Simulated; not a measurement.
# Gaps and forces of glassy CaAl2Si2O8 (156 atoms) up the ladder of functionals, part 3 of 3

Aim: see how levels and forces of glassy CaAl2Si2O8 (156 atoms) change from semilocal to hybrid functionals, and at what cost.

Kohn-Sham DFT, PBE, PAW (set soft_2), plane waves.

The cell: 24 Al, 12 Ca, 96 O and 24 Si. The quench rate of 20 K/ps is many orders above laboratory rates. The starting topology of bonds comes from the classical model. Only the Γ point is sampled, in a cell whose shortest periodic width is 13 Å.

So far. Step 8 (Functional B3LYP): Forces differ from the reference by 153 meV/Å r.m.s., 12 % of their size; the pressure by -2.7 GPa and the gap by +1.9 eV. It took 90 s and 17 cycles; the reference's time can't be set against it, since the two runs asked for unlike analyses. Step 9 (Another try, on a changed input): The fault in the input: no occupation method (scf.occupations.method removed). The fix is to set scf.occupations.method back to "fixed".

### Step 11. The reference in detail

With the settings judged, the reference run is read for its physics.

Neighbours are counted within 2.33 Å (O-Al), 2.12 Å (O-Si), 3.12 Å (O-Ca).

Length of the force by element and coordination:

| element | coordination | atoms | mean length of the force (eV/Å) | spread | least | most |
| --- | --- | --- | --- | --- | --- | --- |
| Al | all | 24 | 1.87 | 0.980 | 0.487 | 3.73 |
| Ca | all | 12 | 0.747 | 0.418 | 0.238 | 1.83 |
| Ca | 5 | 5 | 0.866 | 0.516 | 0.357 | 1.83 |
| Ca | 6 | 3 | 0.433 | 0.143 | 0.238 | 0.577 |
| Ca | 7 | 4 | 0.832 | 0.275 | 0.464 | 1.20 |
| O | all | 96 | 1.88 | 1.02 | 0.364 | 5.08 |
| O | 2 | 35 | 1.83 | 1.17 | 0.364 | 5.08 |
| O | 3 | 51 | 1.97 | 0.905 | 0.369 | 4.08 |
| O | 4 | 10 | 1.61 | 0.994 | 0.534 | 3.83 |
| Si | all | 24 | 2.55 | 1.05 | 0.807 | 4.87 |

Löwdin charges by element and coordination (they lack the spilled electrons, 0.067 e an atom on average):

| element | coordination | atoms | mean charge (e) | spread | least | most |
| --- | --- | --- | --- | --- | --- | --- |
| Al | all | 24 | 1.32 | 0.0486 | 1.16 | 1.40 |
| Ca | all | 12 | 1.80 | 0.019 | 1.78 | 1.84 |
| Ca | 5 | 5 | 1.81 | 0.0178 | 1.78 | 1.83 |
| Ca | 6 | 3 | 1.79 | 0.0147 | 1.78 | 1.81 |
| Ca | 7 | 4 | 1.80 | 0.0192 | 1.79 | 1.84 |
| O | all | 96 | -0.875 | 0.0753 | -1.11 | -0.761 |
| O | 2 | 35 | -0.827 | 0.0415 | -0.941 | -0.761 |
| O | 3 | 51 | -0.893 | 0.0768 | -1.11 | -0.770 |
| O | 4 | 10 | -0.954 | 0.0491 | -1.02 | -0.858 |
| Si | all | 24 | 1.72 | 0.0371 | 1.62 | 1.78 |

Density of states as counts of states in windows of 1 eV (from the Fermi level), total and the larger projections:

| from (eV) | to (eV) | total | O p |
| --- | --- | --- | --- |
| -14 | -11 | 0.0 | 0.0 |
| -11 | -10 | 0.7 | 0.5 |
| -10 | -9 | 4.2 | 2.8 |
| -9 | -8 | 16.4 | 11.2 |
| -8 | -7 | 22.6 | 16.2 |
| -7 | -6 | 41.7 | 31.6 |
| -6 | -5 | 51.1 | 39.9 |
| -5 | -4 | 69.2 | 56.6 |
| -4 | -3 | 97.0 | 84.8 |
| -3 | -2 | 110.6 | 102.3 |
| -2 | -1 | 107.4 | 101.8 |
| -1 | 0 | 54.4 | 52.0 |
| 0 | 1 | 0.7 | 0.7 |
| 1 | 3 | 0.0 | 0.0 |
| 3 | 4 | 2.6 | 0.1 |
| 4 | 5 | 16.8 | 0.9 |

The curve was stored every 0.100 eV, coarse against its broadening of 0.08 eV, so these counts are rough.

With fixed occupations the program's Fermi level is the highest filled level; weight inside the gap is the broadening of levels at its edges.

Between -26 and -14 eV lie 264 more states.

The levels nearest the highest filled one (over half full), pooled over k-points and spins:

| level less the highest filled one (eV) | occupation |
| --- | --- |
| -0.335 | 2 |
| -0.205 | 2 |
| -0.126 | 2 |
| -0.111 | 2 |
| -0.0852 | 2 |
| 0 | 2 |
| 3.44 | 0 |
| 4.06 | 0 |
| 4.30 | 0 |
| 4.61 | 0 |
| 4.66 | 0 |
| 4.73 | 0 |

Valence density in the ac plane at fractional y = 0.145, with atoms of Al and Ca and O and Si within 0.2 Å of it. It is the smooth field of the valence electrons, not physical close to the nuclei.

Ten steps, logarithmic in the rise over the least value, from '0' (0.0 e/Å³) to '9' (6.3 e/Å³), each cell a mean:
```
000111111111245532122444321246998631
112211111111223322111122333335676421
245542100111122321100012466432232111
479974100001246653100014688642111112
478874100001369985211113677532123333
456542000001368985210112344321245544
223321000000135543100001222111235543
443210000000011211000001222110122334
443210000000000011000001222210001124
332100000000012444211001222222110112
111000000111125898631111223555421111
100000000112236999742222235788642222
310000000111124687532333234678643454
310000012443211232112333212344322344
210000136886421111011221100111111233
211000147998521111100000000001112222
111110135776421111100000000123332222
111111112333211111111100000246664211
124664211111100123554210001257764211
158997411111000136887420000134543211
158998510000000136887421000011211111
124664210000011224554322111001111110
001121110000123333334554321123343211
000111111001245543234566421235787531
```
Columns run along a (12.7 Å), rows up along c (12.7 Å). Atoms in or near the plane, at fractional coordinates: Al at (0.73, 0.98), Ca at (0.10, 0.16), Ca at (0.46, 0.52), O at (0.87, 0.98), O at (0.42, 0.79), O at (0.27, 0.35), Si at (0.02, 0.72).

Electrostatic potential energy in the ac plane at fractional y = 0.145, with atoms of Al and Ca and O and Si within 0.2 Å of it. With pseudopotentials it is smooth inside the atoms' cores, unlike the true potential.

Values in eV, 13 rows by 16 columns, each cell a mean:
```
  9   9  10  11  10   3  -7   2   9   9   0  -7  -7 -15 -12   9
  5  -8   9  11  10   2  -7   1   9  10   6 -14   2   9  11  11
-11 -21   8  11  11   9 -25 -12  10   9   3 -14   3   9   9   5
-34  -9   9  11  11  10  -1   3   9   9   6   5   8  10   7 -15
 -8   5  10  11  11   9   7   6   8  10  10   9  10  11  10   2
  8  10  11  11  11   8  -8 -23  -4   8   6   0   3   8   9   8
  3   8  10  11  10   7 -14 -31  -9   7   6  -1 -18  -9   4  -4
  4   9  10   8  -2   7   5   2   5   8   9   9   9   8   4  -2
 10  10  10   2 -29  -1   8   9   7   7   8  10   9   7   6   8
  7   3   4   8   6   6   9  10   9   9   9  10   7  -9   1   7
 -4 -30 -21   4   9  10  10   6 -18   6  10  10   8   0   6   7
 -1 -20 -12   5   9  10  10   4  -9   6   9   8   8  10  10   8
  7   7   8   9   9   9   6   5   3   3   0  -6  -4  -2  -1   8
```
Columns run along a (12.7 Å; values clipped at the 3rd and 97th percentile), rows up along c (12.7 Å). Atoms in or near the plane, at fractional coordinates: Al at (0.73, 0.98), Ca at (0.10, 0.16), Ca at (0.46, 0.52), O at (0.87, 0.98), O at (0.42, 0.79), O at (0.27, 0.35), Si at (0.02, 0.72).

Mean Löwdin charges: Al +1.32, Ca +1.80, O -0.88, Si +1.72 e (they miss 1.2 % of the electrons, so they add up to more than the cell's charge).

### Step 12. Structure statistics

These statistics describe the geometry on which the runs were made.

Density 2.71 g/cm³, 13.12 Å³ an atom.

g(r), total and by pair (bins of 0.2 Å):

| r (Å) | total | O-O | O-Al | O-Si | O-Ca | Al-Al | Al-Si |
| --- | --- | --- | --- | --- | --- | --- | --- |
| 1.40 | 0.03 | 0.00 | 0.00 | 0.16 | 0.00 | 0.00 | 0.00 |
| 1.60 | 2.61 | 0.00 | 2.17 | 11.60 | 0.00 | 0.00 | 0.00 |
| 1.80 | 1.76 | 0.00 | 8.15 | 1.17 | 0.00 | 0.00 | 0.00 |
| 2.00 | 0.11 | 0.00 | 0.55 | 0.00 | 0.00 | 0.00 | 0.00 |
| 2.20 | 0.09 | 0.00 | 0.00 | 0.00 | 0.97 | 0.00 | 0.00 |
| 2.40 | 0.43 | 0.21 | 0.00 | 0.00 | 3.70 | 0.00 | 0.00 |
| 2.60 | 1.40 | 3.03 | 0.36 | 0.05 | 1.76 | 0.40 | 0.00 |
| 2.80 | 1.26 | 2.69 | 0.26 | 0.04 | 1.10 | 1.42 | 0.89 |
| 3.00 | 0.97 | 1.52 | 0.31 | 0.19 | 0.41 | 1.25 | 2.81 |
| 3.20 | 1.12 | 1.11 | 0.54 | 0.55 | 0.41 | 4.45 | 3.41 |
| 3.40 | 0.96 | 0.68 | 1.20 | 0.91 | 0.60 | 1.96 | 0.74 |
| 3.60 | 0.89 | 0.41 | 1.26 | 1.44 | 0.89 | 0.44 | 0.55 |
| 3.80 | 0.89 | 0.59 | 1.08 | 1.23 | 0.87 | 0.59 | 0.59 |
| 4.00 | 1.03 | 0.67 | 1.44 | 1.53 | 0.80 | 0.53 | 1.06 |
| 4.20 | 1.12 | 0.75 | 1.43 | 2.04 | 1.04 | 0.32 | 0.47 |
| 4.40 | 1.23 | 0.78 | 1.91 | 1.29 | 1.65 | 1.17 | 1.47 |
| 4.60 | 0.97 | 0.93 | 1.07 | 0.92 | 1.31 | 1.06 | 0.34 |
| 4.80 | 0.93 | 1.29 | 0.61 | 0.52 | 1.02 | 1.71 | 0.74 |
| 5.00 | 1.10 | 1.56 | 0.64 | 0.71 | 1.31 | 0.69 | 0.96 |
| 5.20 | 0.97 | 1.33 | 0.60 | 0.83 | 0.84 | 0.94 | 0.78 |
| 5.40 | 0.92 | 1.17 | 0.68 | 0.73 | 0.75 | 1.17 | 1.02 |
| 5.60 | 0.96 | 0.91 | 0.91 | 0.99 | 0.74 | 0.99 | 1.31 |
| 5.80 | 0.95 | 0.92 | 0.96 | 0.86 | 0.94 | 0.84 | 1.52 |
| 6.00 | 1.03 | 0.88 | 1.06 | 1.25 | 0.85 | 1.58 | 1.19 |
| 6.20 | 0.99 | 0.81 | 1.27 | 1.07 | 1.03 | 0.73 | 0.70 |

Bonds by pair of elements; cutoffs follow the first minimum of g(r), held within bounds set by covalent radii, and pairs that aren't listed don't count as bonded:

| pair A-B | cutoff (Å) | bonds | mean length (Å) | spread (Å) | shortest (Å) | B about A | A about B |
| --- | --- | --- | --- | --- | --- | --- | --- |
| O-Al | 2.33 | 96 | 1.77 | 0.08 | 1.62 | 1 | 4 |
| O-Si | 2.12 | 96 | 1.62 | 0.06 | 1.49 | 1 | 4 |
| O-Ca | 3.12 | 71 | 2.54 | 0.205 | 2.21 | 0.74 | 5.92 |

How many atoms have how many bonded neighbours:

| element | mean | 2 | 3 | 4 | 5 | 6 | 7 |
| --- | --- | --- | --- | --- | --- | --- | --- |
| Al | 4 | 0 | 0 | 24 | 0 | 0 | 0 |
| Ca | 5.92 | 0 | 0 | 0 | 5 | 3 | 4 |
| O | 2.74 | 35 | 51 | 10 | 0 | 0 | 0 |
| Si | 4 | 0 | 0 | 24 | 0 | 0 | 0 |

Oxygen atoms by the number of network formers (Si, P, Ge, B, Al, As, Ga) bound to them:

| network formers bound to O | O atoms | per cent |
| --- | --- | --- |
| 0 | 0 | 0 |
| 1 | 11 | 11.5 |
| 2 | 74 | 77.1 |
| 3 | 11 | 11.5 |

Network units: each former by its oxygen neighbours and how many of them bridge to another former:

| former | O neighbours | bridging O | atoms |
| --- | --- | --- | --- |
| Si | 4 | 2 | 2 |
| Si | 4 | 3 | 5 |
| Si | 4 | 4 | 17 |
| Al | 4 | 3 | 2 |
| Al | 4 | 4 | 22 |

Rings of the network by King's shortest-path rule, up to 12 atoms, one path for each pair of neighbours; H, halogens, alkali and alkaline-earth atoms are left out, and the last column divides by all other atoms, bonded or not:

| ring size (atoms) | rings | per network atom |
| --- | --- | --- |
| 4 | 1 | 0.007 |
| 6 | 7 | 0.049 |
| 8 | 14 | 0.097 |
| 10 | 30 | 0.208 |
| 12 | 22 | 0.153 |

First main peaks of g(r), for some of the pairs, lie near 2.7 Å (O-O), 1.8 Å (O-Al), 1.6 Å (O-Si), 2.4 Å (O-Ca) and 3.1 Å (Al-Si). Counting bonds as in the table, all Al atoms have 4, 42 % of Ca atoms have 5, 53 % of O atoms have 3 and all Si atoms have 4 bonded neighbours. 77 % of the oxygens bridge two formers (Si and Al) and 12 % are non-bridging; 12 % join three. The commonest Al unit has 4 oxygens, 4 of them shared with other formers (22 of 24 atoms). Rings of 10 atoms are the most common (41 % of those counted); sizes run from 4 to 12, where the search stops.

A closer look about O95, whose charge lies farthest from its element's mean: 8 atoms, nearest first, numbered in the order of the input, with positions taken from that point.

| atom | x | y | z | distance (Å) | bonds | Löwdin charge (e) | Fx | Fy | Fz (eV/Å) |
| --- | --- | --- | --- | --- | --- | --- | --- | --- | --- |
| O95 | 0.00 | 0.00 | 0.00 | 0.00 | 3 | -1.11 | -0.64 | 0.71 | -0.21 |
| Al19 | 0.31 | -0.15 | 1.73 | 1.76 | 4 | 1.29 | 1.01 | -0.54 | -1.12 |
| Ca35 | -0.01 | -0.49 | -2.22 | 2.28 | 7 | 1.79 | 0.13 | 0.44 | 0.01 |
| Ca29 | -1.67 | 1.55 | 0.04 | 2.28 | 6 | 1.81 | -0.17 | -0.14 | 0.08 |
| O44 | -1.18 | 0.15 | 2.52 | 2.79 | 4 | -0.96 | 0.79 | 2.13 | 0.38 |
| O56 | 0.79 | -1.71 | 2.24 | 2.92 | 2 | -0.86 | 0.72 | 0.77 | -1.62 |
| O112 | 2.82 | 0.81 | -0.66 | 3.01 | 2 | -0.82 | -0.43 | -1.72 | 0.66 |
| O50 | 1.82 | 0.76 | 2.42 | 3.12 | 3 | -0.80 | 0.29 | 0.44 | -1.54 |

The column of bonds counts only the pairs O-Al within 2.33 Å, O-Si within 2.12 Å, O-Ca within 3.12 Å; other neighbours, such as metal atoms beside each other in a compound, aren't counted, and periodic images can show an atom twice.

### Step 13. Results

```yaml
free_energy_per_atom: -670.6926 eV/atom
pressure: 4.486 GPa
r_m_s_force_component: 1.256 eV/Å
spacing_of_highest_filled_and_lowest_empty_level: 3.441 eV
wall_time_of_the_7_dft_runs: 4.7 min
```

In order of size, the gap is 3.28 eV (LDA), 3.37 eV (PBEsol), 3.44 eV (PBE), 3.98 eV (r2SCAN), 5.00 eV (HSE06), 5.34 eV (B3LYP) and 5.75 eV (PBE0). Among the changes of functional, dispersion, potentials or spin set against this reference, functional PBE0 moves the forces most, by 159 meV/Å r.m.s. (13 %). The gap changes by +1.56 eV with HSE06.

The highest filled and lowest empty levels differ by 3.44 eV (at Γ alone); a semilocal functional tends to put such gaps too low. In a disordered cell it changes from sample to sample, and tail or defect levels can set it. Counting bonds as in the table, all Al atoms have 4, 42 % of Ca atoms have 5, 53 % of O atoms have 3 and all Si atoms have 4 bonded neighbours. 77 % of the oxygens bridge two formers (Si and Al) and 12 % are non-bridging; 12 % join three.

**Limits.** The force components of 1.3 eV/Å r.m.s. come partly from thermal motion and partly from the difference between the classical potential and DFT. The stress is far from hydrostatic: its diagonal is 4.5, 6.8, 2.2 GPa, compression counted positive. The pressure of 4.5 GPa is that of one thermal frame, in which the classical model's bond lengths enter as well as the volume, without the kinetic term.

Against the measurements quoted at the start:

| quantity | measured | this cell | difference | method of the measurement |
| --- | --- | --- | --- | --- |
| nearest Si–O distance | 1.6 Å | 1.62 Å | +1.2 % | high-energy XRD, PDF Gaussian fit |
| number of O about Si | 3.85 | 4 | +3.9 % | high-energy XRD, PDF Gaussian fit |
| nearest Al–O distance | 1.75 Å | 1.76 Å | +0.6 % | high-energy XRD, PDF Gaussian fit |
| number of O about Al | 4 | 4 | +0.0 % | high-energy XRD, PDF Gaussian fit |
| nearest Ca–O distance | 2.36 Å | 2.38 Å | +0.8 % | high-energy XRD, Gaussian fit to PDF |
| number of O about Ca | 5.2 | 5.92 | +13.8 % | high-energy XRD, Gaussian fit to PDF |

The cell differs from the measured distances by up to 1.2 % and neighbour counts by up to 13.8 %. Distances of this cell are positions of the first main peak of g(r), or bond means where the peak is narrow; means over all bonds within a cutoff lie farther out for broad shells. The network comes from the model that made the cell; DFT did not move the atoms, so distances and counts test that model. Our coordination numbers hang on a cutoff, and experiments count neighbours in their own ways.

Wall times in the study that this comes from, which may hold more runs than are used here (SCF and DOS, CaAl2Si2O8, 156 atoms, k-mesh 1×1×1), all on 1 × NVIDIA H100 80GB HBM3 with 6 threads of AMD EPYC 7R13 (Zen 3), shared host:

| level | cutoff | wall time |
| --- | --- | --- |
| PBE | 420 eV | 4.3 s |
| HSE06 | 420 eV | 83 s |
| r2SCAN | 500 eV | 6.5 s |
| LDA | 420 eV | 3.8 s |
| PBE0 | 420 eV | 87 s |
| PBEsol | 420 eV | 4.4 s |
| B3LYP | 420 eV | 90 s |

[Logs are printed without paths, hosts, clocks, repeated set-up lines and the standing remarks that a program may print on its own settings, such as how far it seeks lower states.]

[Hosts, paths, dates, database ids (printed as entryN), source tags and the programs' standing remarks are cut or masked in the printed files.]
